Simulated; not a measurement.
# Calculated records

## λ, α²F and ρ(T) of Ni-Cu-Cu-Cu-Ni stack of (111) layers

The cell holds 5 atoms: 2 Ni and 3 Cu. Cell: a = 2.487 Å, b = 2.487 Å, c = 40.474 Å, α = 90.0°, β = 90.0°, γ = 120.0°. Vacuum lies along c.

```
method                                          : DFT PBE, scalar-relativistic, plane waves, PAW; PAW set soft_1
program                                         : unnamed code
settings of one run                             : cutoff 420 eV, 12×12×1 k-mesh, Methfessel-Paxton occupations, smearing width 0.2 eV, 18×18×1 scattering mesh, 3×3×1 q-mesh, PAW set soft 1
cost                                            : 7 runs, 44 min in all on 4 threads of Arm Neoverse V2, shared host (the runs of this entry)
notes                                           : In doubt: the program doubts the meshes or the phonons of the coupling sums (in some of the runs), which bears on λ, Tc and transport values. This run has no spin polarisation, although Ni can carry a moment. Values taken over the cell’s volume include its vacuum. The program’s warnings: eigensolver not converged and symmetry narrowed by fft grid. The structure is a hand-built model. By the run’s own test, which takes the component that moves most, the resistivity at 300 K moves by 9 % between its two finest scattering meshes, so it is not converged. [rest of the remark cut]
run                                             : PBE, q 3×3×1, k 12×12×1, scattering 18×18×1
coupling constant λ                             : 0.155
log mean phonon energy ħω_log                   : 20.3 meV
states at the Fermi level                       : 1.74 states/eV/spin/cell
sheet resistance at 300 K                       : 38.6 Ω per square
change between its two finest scattering meshes : λ 11 %, resistivity at 300 K 9 %
time of that run                                : 21 min
```

On the last rung that gave a resistivity at the base settings (q 3×3×1, k 12×12×1, scattering 18×18×1), Ni-Cu-Cu-Cu-Ni stack of (111) layers has λ = 0.16 and a phonon-limited sheet resistance of 38.6 Ω per square at 300 K. Twice the integral of α²F/ω over this curve gives λ = 0.16, half of it from below 22.4 meV.

[Logs are printed without paths, hosts, clocks, repeated set-up lines and the standing remarks that a program may print on its own settings, such as how far it seeks lower states.]

[Hosts, paths, dates, database ids (printed as entryN), source tags and the programs' standing remarks are cut or masked in the printed files.]
